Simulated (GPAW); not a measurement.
## Bi chain with one O atom in line: current against bias, fitted and tested on a withheld row

System: Bi chain with one O atom in line, 8 Bi and 1 O in the cell. Cell as run: a = 9.000, b = 9.000, c = 24.164 Å, angles 90.0, 90.0, 90.0°, 9 atoms. From the study “A Bi chain with one O atom in line: converging a transmission”.

Method: GPAW LCAO, PAW setups; Landauer transmission from Green's functions with principal layers (ASE), zero bias; GPAW LCAO, PAW setups; Landauer transmission from Green's functions with principal layers (ASE), zero bias (GPAW 26.7.0). Settings shared by all rows: DZP basis, PBE, grid spacing 0.18 Å, smearing width 0.1 eV, energies (-2, 2, 0.05) eV, broadening 0.0001 eV, 1×1×3 SCF mesh, 19 k-points along the leads, period 5.8 Å, temperature 200 K. The geometry was built from estimated bond lengths and not relaxed, so the numbers describe this model structure. Spin-orbit coupling is left out, which matters for the heavy atoms here. The currents use the zero-bias T(E) throughout, which holds only while the bias is small against the distance to the nearest feature.

Current through one cell, from the zero-bias transmission. not self-consistent under bias; the bias window is split evenly.

Computed values, one withheld:

| bias (V) | current (μA) |
| --- | --- |
| 0.1 | 13.9 |
| 0.2 | 27.9 |
| 0.5 | 69.4 |
| 1 | ? |
| 1.5 | 201.5 |
| 2 | 262.8 |

**Question.** Fit the rows given and predict the current at bias = 1 V.

**Law.** With a transmission fixed at zero bias and a window split evenly, the current is odd in the bias: the first term is the conductance and the next ones follow the change of the transmission across the window. In symbols, I = c1 V + c3 V³ + c5 V⁵, with current in μA.

**Fit.** Least squares on 5 rows gives c1 = 139.452, c3 = -2.6117 and c5 = 0.1497.

| bias (V) | computed | fit | computed − fit |
| --- | --- | --- | --- |
| 0.1 | 13.9 | 13.94 | -0.04 |
| 0.2 | 27.9 | 27.87 | 0.03 |
| 0.5 | 69.4 | 69.40 | 0.00 |
| 1.5 | 201.5 | 201.50 | 0.00 |
| 2 | 262.8 | 262.80 | 0.00 |

In this fit the linear term is a conductance of 1.8 G₀ (G₀ = 77.48 μS).

**Prediction.** At bias = 1 V the law predicts 136.99 μA. The computed value is 137.0 μA, within one unit of its last digit of the prediction. The row lies between fitted rows, so this is an interpolation. The miss is of the size of the rounding of the printed values.

Run time: 97 s on 2 threads of Intel Xeon Platinum 8259CL at 2.50GHz (Skylake/Cascade Lake), shared host (GPAW, transmission, PBE, LCAO, Bi8O, 9 atoms, k-mesh 1×1×3, basis dzp, transverse mesh 1×1).

[Hosts, paths, dates, database ids (printed as entryN), source tags and the programs' standing remarks are cut or masked in the printed files.]
